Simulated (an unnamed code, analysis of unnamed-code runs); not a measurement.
# Vibrations at Mg_B in BN (F-43m)

Aim: the vibrational modes that Mg_B brings to BN (F-43m) at charge −1. Model: a cell of 64 host atoms with 1 B taken out and 1 Mg put in, relaxed beforehand.

Calculated with the unnamed code; plane-wave PAW DFT, LDA; finite-displacement force constants among the atoms nearest to a defect, the others at rest.

## (1) The structure

The cell holds 64 atoms: 31 B, 32 N and 1 Mg. Its edges and angles: a = 7.161 Å, b = 7.161 Å, c = 7.161 Å, α = 90.0°, β = 90.0°, γ = 90.0°. It derives from BN (space group F-43m). Nearest the centre at fractional (0.500, 0.500, 0.500): Mg57 at 0.01 Å, N31 at 1.79 Å, N8 at 1.80 Å, N46 at 1.81 Å, N53 at 1.81 Å, B27 at 2.55 Å, B12 at 2.55 Å, B28 at 2.55 Å. The cell carries charge −1.

Coordinates:

```xyz
64
Lattice="7.1611 0.0000 0.0000 0.0000 0.0000 -7.1611 0.0000 7.1611 0.0000" Properties=species:S:1:pos:R:3 pbc="T T T"
B     0.0121   -0.0027   -0.0003
B     0.0055    1.7854   -1.7884
B     1.8001    1.7854    0.0063
B     1.8002   -0.0093   -1.7884
N     0.8820    2.6808   -0.8702
N     0.8820    0.8672   -2.6838
N     2.6956    0.8672   -0.8702
N     2.5524    2.5377   -2.5406
B     0.0120    3.5778   -0.0003
B     0.0186    5.3703   -1.7884
B     1.8001    5.3703   -0.0069
B     1.7803    3.5456   -1.7685
N     0.9072    6.2632   -0.8955
N     0.9065    4.4711   -2.6876
N     2.6994    4.4711   -0.8948
N     2.6994    6.2639   -2.6876
B     0.0121   -0.0027   -3.5808
B     0.0186    1.7854   -5.3733
B     1.7803    1.7656   -3.5485
B     1.8001    0.0039   -5.3733
N     0.9066    2.6846   -4.4741
N     0.9072    0.8925   -6.2662
N     2.6994    0.8918   -4.4741
N     2.6994    2.6846   -6.2669
B     0.0121    3.5778   -3.5809
B     0.0055    5.3703   -5.3733
B     1.7803    5.3902   -3.6131
B     1.7803    3.6101   -5.3931
N     0.8820    6.2885   -4.4779
N     0.8820    4.4749   -6.2915
N     2.5524    4.6181   -4.6211
N     2.6956    6.2885   -6.2915
B     3.5926   -0.0027   -0.0003
B     3.5603    1.7655   -1.7686
B     5.3851    1.7854   -0.0069
B     5.3851    0.0039   -1.7884
N     4.4859    2.6846   -0.8948
N     4.4858    0.8918   -2.6876
N     6.2780    0.8925   -0.8955
N     6.2787    2.6846   -2.6876
B     3.5926    3.5778   -0.0003
B     3.6249    5.3902   -1.7685
B     5.3851    5.3703    0.0063
B     5.4049    3.6101   -1.7686
N     4.4897    6.2885   -0.8702
N     4.6328    4.6181   -2.5406
N     6.3032    4.4749   -0.8702
N     6.3033    6.2885   -2.6838
B     3.5926   -0.0027   -3.5808
B     3.6249    1.7655   -5.3932
B     5.4049    1.7655   -3.6131
B     5.3851   -0.0093   -5.3733
N     4.6329    2.5376   -4.6211
N     4.4897    0.8672   -6.2915
N     6.3033    0.8672   -4.4779
N     6.3033    2.6808   -6.2915
Mg    3.5927    3.5778   -3.5809
B     3.5603    5.3902   -5.3931
B     5.4049    5.3901   -3.5485
B     5.4049    3.5455   -5.3931
N     4.4859    6.2639   -4.4741
N     4.4858    4.4711   -6.2669
N     6.2787    4.4711   -4.4741
N     6.2780    6.2632   -6.2662
```

The cell's shortest repeat is 7.2 Å.

## (2) Vibrational modes, charge −1

Forces under small displacements give the force constants. A mode that lives on the defect needs only the atoms around it, at up to six displacements each.

The 5 atoms nearest to the defect's starting centre are displaced in turn, the others stay at rest.

phon.qm1/input.yaml

```yaml
crystal:
  lattice:
    - [7.16112293, 0.0, 0.0]
    - [0.0, 0.0, -7.16112293]
    - [0.0, 7.16112293, 0.0]
  atoms:
    - { symbol: B, position: [0.00168554263, 4.218956e-05, -0.00038029491] }
    - { symbol: B, position: [0.00076342101, 0.24973450697, 0.24931439857] }
    - { symbol: B, position: [0.25137603074, -0.00087932834, 0.2493147348] }
    - { symbol: B, position: [0.25137827045, 0.24973396015, -0.00129933214] }
    - { symbol: "N", position: [0.12315999933, 0.12151686958, 0.37435147686] }
    - { symbol: "N", position: [0.12316177576, 0.37477216078, 0.12110154202] }
    - { symbol: "N", position: [0.37641477294, 0.12151732078, 0.12109803582] }
    - { symbol: "N", position: [0.35642455881, 0.35477565596, 0.35436518881] }
    - { symbol: B, position: [0.00168179519, 4.023437e-05, 0.49962116013] }
    - { symbol: B, position: [0.00260223225, 0.24973428645, 0.74992568808] }
    - { symbol: B, position: [0.2513779661, 0.00095776877, 0.74992714731] }
    - { symbol: B, position: [0.24860973542, 0.24696115373, 0.49511214243] }
    - { symbol: "N", position: [0.1266905672, 0.12504599773, 0.87461481661] }
    - { symbol: "N", position: [0.1265930519, 0.37530338799, 0.62435556237] }
    - { symbol: "N", position: [0.37694721812, 0.12494697621, 0.62435676366] }
    - { symbol: "N", position: [0.37694786038, 0.37530525382, 0.87471187582] }
    - { symbol: B, position: [0.00168398863, 0.50003934169, -0.0003788048] }
    - { symbol: B, position: [0.00260333438, 0.75034548534, 0.24931332836] }
    - { symbol: B, position: [0.24861063044, 0.49552711137, 0.24654962263] }
    - { symbol: B, position: [0.25137704459, 0.75034470538, 0.00054179359] }
    - { symbol: "N", position: [0.12659402243, 0.62477428191, 0.37488697325] }
    - { symbol: "N", position: [0.12669050622, 0.87503336504, 0.12462645662] }
    - { symbol: "N", position: [0.37694894444, 0.62477439239, 0.12453224509] }
    - { symbol: "N", position: [0.37694808386, 0.87512941154, 0.37488538761] }
    - { symbol: B, position: [0.00168436683, 0.50004032151, 0.49962055962] }
    - { symbol: B, position: [0.00076290214, 0.75034610146, 0.74992712889] }
    - { symbol: B, position: [0.24860606736, 0.50454912558, 0.75269653112] }
    - { symbol: B, position: [0.24860977027, 0.75311467524, 0.50413132435] }
    - { symbol: "N", position: [0.12316009598, 0.62530738005, 0.87814238057] }
    - { symbol: "N", position: [0.12316024007, 0.87856140726, 0.62489047483] }
    - { symbol: "N", position: [0.35641976066, 0.64529895777, 0.64488303812] }
    - { symbol: "N", position: [0.37641510441, 0.87855998844, 0.87814390197] }
    - { symbol: B, position: [0.50168356144, 3.912749e-05, -0.00037917224] }
    - { symbol: B, position: [0.49717146436, 0.24696545977, 0.24654580638] }
    - { symbol: B, position: [0.75199121745, 0.00096101991, 0.24931713714] }
    - { symbol: B, position: [0.75198904077, 0.24973233065, 0.00054014199] }
    - { symbol: "N", position: [0.62641926116, 0.12494994717, 0.3748863306] }
    - { symbol: "N", position: [0.62641643399, 0.37530456606, 0.12453082362] }
    - { symbol: "N", position: [0.8766785898, 0.12504537036, 0.12462669399] }
    - { symbol: "N", position: [0.87677224499, 0.37530739296, 0.37488643976] }
    - { symbol: B, position: [0.50168238559, 3.876278e-05, 0.49962073687] }
    - { symbol: B, position: [0.50619172232, 0.24696516187, 0.75269677609] }
    - { symbol: B, position: [0.75198904593, -0.00088146946, 0.74992401032] }
    - { symbol: B, position: [0.754755341, 0.24696801604, 0.50412907274] }
    - { symbol: "N", position: [0.62695102042, 0.1215163969, 0.87814308419] }
    - { symbol: "N", position: [0.64694084315, 0.35477909564, 0.64488354534] }
    - { symbol: "N", position: [0.88020384877, 0.12151788699, 0.6248882319] }
    - { symbol: "N", position: [0.88020540673, 0.37477005741, 0.87814386164] }
    - { symbol: B, position: [0.50168376773, 0.50004016036, -0.00037764294] }
    - { symbol: B, position: [0.50619382006, 0.75311673407, 0.24654357426] }
    - { symbol: B, position: [0.75476082322, 0.50455056774, 0.24654498212] }
    - { symbol: B, position: [0.75199089212, 0.75034811413, -0.00130120116] }
    - { symbol: "N", position: [0.64694699717, 0.64530279959, 0.35435317299] }
    - { symbol: "N", position: [0.62695299208, 0.87856311684, 0.12109810279] }
    - { symbol: "N", position: [0.88020728636, 0.62530929665, 0.12109695553] }
    - { symbol: "N", position: [0.88020640931, 0.87856086901, 0.37435183255] }
    - { symbol: Mg, position: [0.50168840232, 0.50005041414, 0.49961671092] }
    - { symbol: B, position: [0.49717019266, 0.75311172328, 0.75269725969] }
    - { symbol: B, position: [0.75475918789, 0.49552973438, 0.75269504176] }
    - { symbol: B, position: [0.75475850002, 0.75311272315, 0.4951086766] }
    - { symbol: "N", position: [0.62641806147, 0.62477537086, 0.8747114205] }
    - { symbol: "N", position: [0.6264170669, 0.87512664363, 0.62435253681] }
    - { symbol: "N", position: [0.87677206392, 0.62477253935, 0.62435514703] }
    - { symbol: "N", position: [0.87667840986, 0.87503570663, 0.87461438994] }
  host:
    repeats: [2, 2, 2]
    atoms:
      - { symbol: B, position: [0.0, 0.0, 0.0] }
      - { symbol: B, position: [0.0, 0.5, 0.5] }
      # ... 6 more atoms of the perfect host
total_charge: -1
basis:
  ecutwfc: 420
  xc_grid: 2
hamiltonian:
  xc: lda
kpoints:
  mp_grid: { grid: [1, 1, 1] }
scf:
  occupations: { method: fermi_dirac, width: 0.01 }
  max_iter: 100
output: {}
checkpoint:
  read: "../qm1.relax_smeared.run"
  write: "../phon.qm1.run"
  compress: false
  write_wavefunctions: false
  write_every: 100000
phonons:
  supercell: [1, 1, 1]
  displaced_sites: [7, 30, 45, 52, 56]
```

Command:

```sh
dft run input.yaml --threads 4 --pin off --max-ram 8478MiB --backend cpu --events-out ev --progress --plain --runs-dir out
```

Numbers of over 12 decimals in the logs are rounded to 6 here.

Output:

```text
[... repeated set-up lines and file paths are left out, and long positions are rounded to six places ...]
Warning: the atoms were moved onto the symmetric positions of the space group found under crystal.symmetry.tolerance 1.0e-5 (fractional; [...]
Warning: at least one further symmetry operation maps every atom of the structure, as the run holds it, onto an atom to within 1.87e-5 (fractional), and is not used: to satisfy it, and what else the atoms miss by up to 2.00e-5, twice [...]
Warning: checkpoint.read: the run can stay near the saved state's solution: 48 site(s) moved relative to the saved geometry (max |Δs| = 4.129e-6 fractional); [...]
Engine: dft, aarch64-unknown-linux-gnu
Pseudopotentials: kind: paw
Pseudopotential: B, paw, valence charge 3, recommended cutoff 420 eV (normal), B.paw
Pseudopotential: N, paw, valence charge 5, recommended cutoff 420 eV (normal), N.paw
Pseudopotential: Mg, paw, valence charge 10, recommended cutoff 420 eV (normal), Mg.paw
Functional definition: SPW92
  exchange = slater_x
  correlation = pw_c
Crystal: 64 atoms, lattice volume = 367.234 Å³
Basis set: ecut = 420 eV, 7123 PW (Γ), exchange–correlation on 96×96×96 points (8 copies of the dense FFT grid, shifted against one another)
Bands: 196, of which v1, the nominal top of the filled ones, is band 132 counted from 1 (131 counted from 0)
Symmetry: 6 space group operations
k-points: 1
Non-local potential: B, projectors of the file, l = 0: 2, l = 1: 2, l = 2: 1
Non-local potential: N, projectors of the file, l = 0: 2, l = 1: 2, l = 2: 1
Non-local potential: Mg, projectors of the file, l = 0: 3, l = 1: 2, l = 2: 1
PAW form: soft (Blöchl's): semilocal exchange-correlation on the pseudo side does not see the compensation charge
PAW frozen core: B, regenerated for the run's functional, and the local potential with it (the file was generated under x = pbe(κ = 0.804, μ = 0.219515), c = pbe(β = 0.066725))
PAW frozen core: N, regenerated for the run's functional, and the local potential with it (the file was generated under x = pbe(κ = 0.804, μ = 0.219515), c = pbe(β = 0.066725))
PAW frozen core: Mg, regenerated for the run's functional, and the local potential with it (the file was generated under x = pbe(κ = 0.804, μ = 0.219515), c = pbe(β = 0.066725))
PAW one-centre angular grid: B, 110 points (default); XC on 64 Gauss nodes
PAW one-centre angular grid: N, 110 points (default); XC on 64 Gauss nodes
PAW one-centre angular grid: Mg, 110 points (default); XC on 64 Gauss nodes
Initial density: read from a saved state, or passed on in memory by an earlier SCF of this step, an earlier step, the calling program or the single point that the run made first, carried with its atoms to this geometry
Initial wavefunctions: pseudopotential atomic-orbital guess
Functional: x = slater, c = lda
iter 1 solved again at ethr=5.95e-9 eV; its pass at ethr=3.10e-3 eV (dr2=1.57e-5 eV) is discarded
SCF iter   1: F=—  HF=-18577.612829 eV  |F-HF|=—  |Δ(HF+E_count)|=         —  Δρ=1.48e-6  dr2=9.82e-9  ethr=5.95e-9  ⟨swp⟩=10.0  Hψ=1766  notcnv=0
preconditioner: auto → Resta (q_TF=auto, 2.582 Å⁻¹)  ε∞=4.0  [insulator: Δε(μ)=3.998 eV  Ē_g=17.931 eV  σ=0.010 eV  W_gap=1.00  n_scr=92 (ndim 8)  ℏωp=31.0 eV  f_vac=0.000  D(μ)=0.00/eV (n_scr^D=0)  ε∞_Penn≈4.0]
SCF iter   2: F=—  HF=-18577.612848 eV  |F-HF|=—  |Δ(HF+E_count)|=   1.89e-5  Δρ=6.54e-7  dr2=1.82e-9  ethr=3.72e-12  ⟨swp⟩=2.0  Hψ=328  notcnv=0
SCF iter   3: F=—  HF=-18577.612848 eV  |F-HF|=—  |Δ(HF+E_count)|=  4.44e-10  Δρ=3.00e-7  dr2=4.17e-10  ethr=1.00e-12  ⟨swp⟩=1.0  Hψ=196  notcnv=0
SCF iter   4: F=-18577.612848 eV  HF=-18577.612848 eV  |F-HF|=0.00e0  |Δ(HF+E_count)|=  1.31e-10  Δρ=2.60e-8  dr2=2.01e-12  ethr=1.00e-12  ⟨swp⟩=8.0  Hψ=842  notcnv=0
SCF 1 converged in 4 iterations: F = -18577.612848 eV  dr2 = 2.01e-12
[...]
Symmetry: 2 space group operations
[...]
SCF 2 converged in 7 iterations: F = -18577.612750 eV  dr2 = 2.88e-12
[...]
SCF 3 converged in 4 iterations: F = -18577.612754 eV  dr2 = 4.89e-13
[...]
SCF 4 converged in 7 iterations: F = -18577.612713 eV  dr2 = 4.94e-12
[...]
SCF 5 converged in 4 iterations: F = -18577.612713 eV  dr2 = 5.75e-13
Symmetry: 1 space group operations
[...]
SCF 6 converged in 7 iterations: F = -18577.612714 eV  dr2 = 4.16e-12
[...]
SCF 7 converged in 4 iterations: F = -18577.612712 eV  dr2 = 5.44e-13
[...]
SCF 8 converged in 7 iterations: F = -18577.612712 eV  dr2 = 4.20e-12
[...]
SCF 9 converged in 4 iterations: F = -18577.612714 eV  dr2 = 5.45e-13
SCF converged after 4 iterations
Free energy (F): -18577.612848 eV
Harris-Foulkes:  -18577.612848 eV  (|F-HF|=0.00e0)
Internal energy: -18577.612848 eV  (E = F + TS)
E sigma→0 (E₀):  -18577.612848 eV
Fermi energy:    13.954127 eV
--- Per-component energies (eV) ---
  E_band       = 665.739999
  E_kinetic    = 6079.095116
  E_local      = -7034.068941  (includes V_loc(G=0)·N_el)
  E_nonlocal   = 1974.075384
  E_hartree    = 2093.931924
  E_xc         = -2994.583780
  E_vxc        = -3743.428404  (∫ρ·V_xc dr)
  E_paw        = -6330.976720  (= ΣΔE_a)
  E_vpaw       = -797.800142  (= ΣTr[D̂ρ^β])
  E_aug_tail   = 0.003214  (compensation charges beyond the density's cutoff)
  E_ewald      = -12369.221796
  E_core_change = 4.132752  (= ΣΔE_core)
  E_smearing   = -0.000000  (= −TS)
  E_closure    = -0.000000  (closes the sum)
  E_deformation_potential = -21.681533  (in the stress; not in F)
  Σ components = -18577.612848   (vs F -18577.612848, Δ=0.00e0)
--- Forces (eV/Å), atoms counted from 1 ---
  atom   1  B     -0.00026838     0.00026838     0.00026838
  atom   2  B     -0.00013704    -0.00006859     0.00015355
  [... 5 atoms left out ...]
  atom   8  N      0.00034819    -0.00025884    -0.00034819
  [... 3 atoms left out ...]
  atom  12  B      0.00044126    -0.00024938    -0.00044126
  [... 6 atoms left out ...]
  atom  19  B      0.00008462     0.00038039     0.00027749
  [... 7 atoms left out ...]
  atom  27  B      0.00044126    -0.00044126    -0.00024938
  atom  28  B      0.00008462     0.00027749     0.00038039
  [... 2 atoms left out ...]
  atom  31  N      0.00034819    -0.00034819    -0.00025884
  [... 10 atoms left out ...]
  atom  42  B      0.00024938    -0.00044126    -0.00044126
  [... 3 atoms left out ...]
  atom  46  N      0.00025884    -0.00034819    -0.00034819
  [... 6 atoms left out ...]
  atom  53  N      0.00001669    -0.00001669    -0.00001669
  [... 3 atoms left out ...]
  atom  57  Mg    -0.00075352     0.00075352     0.00075352
  [... 7 atoms left out ...]
  max |Σ_I F_I| component: 9.19e-8 eV/Å
--- Band table (eV) ---
  k-point 0: bands = ["-59.5679", "-27.0446", "-27.0446", "-27.0446", [... 188 left out ...] "24.1776", "24.1776", "24.1777", "24.3013"]
--- Phonons: 8 displaced members + reference (amplitude 0.0025 Å, Σ member SCF iterations 44) ---
  symmetry images taken by strict's conditions (phonons.symmetry_images: auto; settled by no image being taken that strict refuses)
  force constants formed among 5 of 64 sites (N 7, N 30, N 45, N 52, Mg 56); the other 59 at rest. The modes move the named sites alone.
  the frequencies, the zero-point energy and the sums are of the block with the acoustic sum rule laid on its rows. Row sums over every site: 3.5e-4 eV/Å² at the most
  transpose residual: 1.5e-4 eV/Å²
  largest component of a force at the reference: 7.5e-4 eV/Å on a named site, 4.4e-4 eV/Å on a site at rest
  frequencies among the named sites at Γ of the cell (cm⁻¹): 403.07 403.07 403.11 891.58 891.60 891.60 919.48 919.48 919.50 921.65 921.65 943.63 1010.07 1010.07 1010.15
  unstable modes among the named sites: 0
  frequencies as built, with no sum rule (cm⁻¹): 403.07 403.07 403.11 891.58 891.60 891.60 919.48 919.48 919.51 921.65 921.65 943.63 1010.08 1010.08 1010.15
  zero-point energy: 0.772405 eV/cell   skipped modes (ω ≤ 0): 0
  not written: the harmonic force-constant file, the file of eigenvectors (these modes' are written with the force constants), the density of states and the dispersion, which are of every site
```

Elapsed: 19 s, on 4 threads of Arm Neoverse V2, shared host; peak memory 0.49 GiB.

Frequencies (cm⁻¹): 403, 403, 403, 892, 892, 892, 919, 919, 920, 922, 922, 944, 1010, 1010, 1010.

The highest modes, neighbours within 0.3 cm⁻¹ together, with the atoms that hold the largest share of the mass-weighted motion:

| mode (cm⁻¹) | modes | mostly on | share |
| --- | --- | --- | --- |
| 1010 | 3 | 4 N atoms | 0.79 |
| 944 | 1 | 4 N atoms | 1.00 |
| 922 | 2 | 4 N atoms | 1.00 |
| 919 | 3 | 4 N atoms | 1.00 |
| 892 | 3 | 4 N atoms | 1.00 |

Displacements in the mode at 1010 cm⁻¹ (one member of the set), the longest set to 1:

| atom | x | y | z |
| --- | --- | --- | --- |
| N53 | 0.58 | -0.58 | -0.58 |
| Mg57 | -0.26 | 0.26 | 0.26 |
| N8 | 0.15 | 0.27 | -0.15 |
| N46 | -0.27 | -0.15 | -0.15 |
| N31 | 0.15 | -0.15 | 0.27 |

The same force constants with one atom's mass changed (harmonic; one of equivalent atoms and modes; a selection: the three modes with most weight on each atom were tried, and rows pass where the shift fits the atom's share).

| atom | mass (u) | new mass (u) | mode (cm⁻¹) | with the new mass (cm⁻¹) | old over new |
| --- | --- | --- | --- | --- | --- |
| Mg57 | 24.305 | 25.983 | 403 | 392 | 1.027 |
| N31 | 14.007 | 15.000 | 1010 | 993 | 1.017 |
| N31 | 14.007 | 15.000 | 920 | 909 | 1.012 |

## (3) What came out

| Quantity | Value |
| --- | --- |
| atoms displaced | 5 |
| highest modes | 1010 (3 modes), 944, 922 (2 modes), 919 (3 modes) cm⁻¹ |
| highest mode lies on | 4 N atoms, share 0.79 |

What this shows: The highest mode among the displaced atoms lies at 1010 cm⁻¹, with a share of 0.79 on 4 N atoms. No mode lies more than 3 % above the host's highest zone-centre mode (1303 cm⁻¹, from a linear-response run of the host's unit cell, which may be at another functional or a lower cutoff, so it is good to some per cent); those near or below it would mix with host modes that the held atoms shut out, so they aren't local modes for certain. In the relaxed cell the nearest neighbours of Mg57 are N53 at 1.80 Å, N31 at 1.80 Å and N8 at 1.80 Å. Limits: harmonic modes at zero temperature, the far atoms held, one cell of 64 atoms sampled at the zone centre, and LDA's own bond lengths, which move frequencies by a few per cent.

[Logs are printed without paths, hosts, clocks, repeated set-up lines and the standing remarks that a program may print on its own settings, such as how far it seeks lower states.]

[Hosts, paths, dates, database ids (printed as entryN), source tags and the programs' standing remarks are cut or masked in the printed files.]

[For some hosts the program warned that the k-mesh of the response run may be too coarse for force constants and the static dielectric constant; such warnings are not shown here.]
